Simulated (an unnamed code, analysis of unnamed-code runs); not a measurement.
N3V (0) in C (Fd-3m): an excited state by ΔSCF. The cell holds 63 atoms: 60 C and 3 N. Cell: a = 7.143 Å, b = 7.143 Å, c = 7.143 Å, α = 90.0°, β = 90.0°, γ = 90.0°. It derives from C (space group Fd-3m). Nearest the centre at fractional (0.500, 0.500, 0.500): C60 at 1.67 Å, N23 at 1.71 Å, N16 at 1.71 Å, N38 at 1.71 Å, C28 at 2.50 Å, C50 at 2.51 Å, C19 at 2.51 Å, C27 at 2.51 Å. The calculation used plane-wave PAW DFT, HSE06; Delta-SCF with one electron moved between two levels, relaxation of all atoms (and 4 further levels or steps) in the unnamed code and analysis of the unnamed code runs 0.2.0, with cutoff 420 eV, 1×1×1 k-mesh, smearing width 0.01 eV, transition between two localised levels, KS gap 3.4574 eV, participation (18.8875, 4.0089), PAW set soft 2, cell from the host's, relaxed in a run of its own in one of its runs. The zero-phonon energy (HSE06) is 2.72 eV and the vertical absorption is 2.89 eV. The vertical emission is 2.54 eV. The Stokes shift is 0.35 eV and the ΔQ is 0.36 amu½ Å. The Huang–Rhys factor on the line (ground state) is 1.7. The phonon energy of the effective mode is 107 meV and the radiative lifetime is 84 ns. It took 13 runs, 16 min in all on 4 threads of Arm Neoverse V1, shared host (the runs of this entry). N3V at charge 0 has its zero-phonon energy at 2.72 eV under HSE06, absorbs at 2.89 eV and emits at 2.54 eV. From the lower to the upper state's minimum the largest moves are about 0.05 Å, by C60, 1.7 Å from the defect's centre. The run is spin-polarised, with a total moment of 1.00 μB a cell (absolute 1.10). One k-point samples the zone, so gaps and level spacings can miss the band edges. The program's warnings: moment headroom below auto and structure snapped to symmetry. The transition's oscillator strength, for one electron, is 0.02. Dipoles at one k-point of a small cell are rough, and the lifetime can be off by several times. Keep in mind: sampling at the zone centre alone can move energies of charged and open-shell states by tenths of an eV or more in cells of this size; the images are only 7.1 Å apart.

[Hosts, paths, dates, database ids (printed as entryN), source tags and the programs' standing remarks are cut or masked in the printed files.]
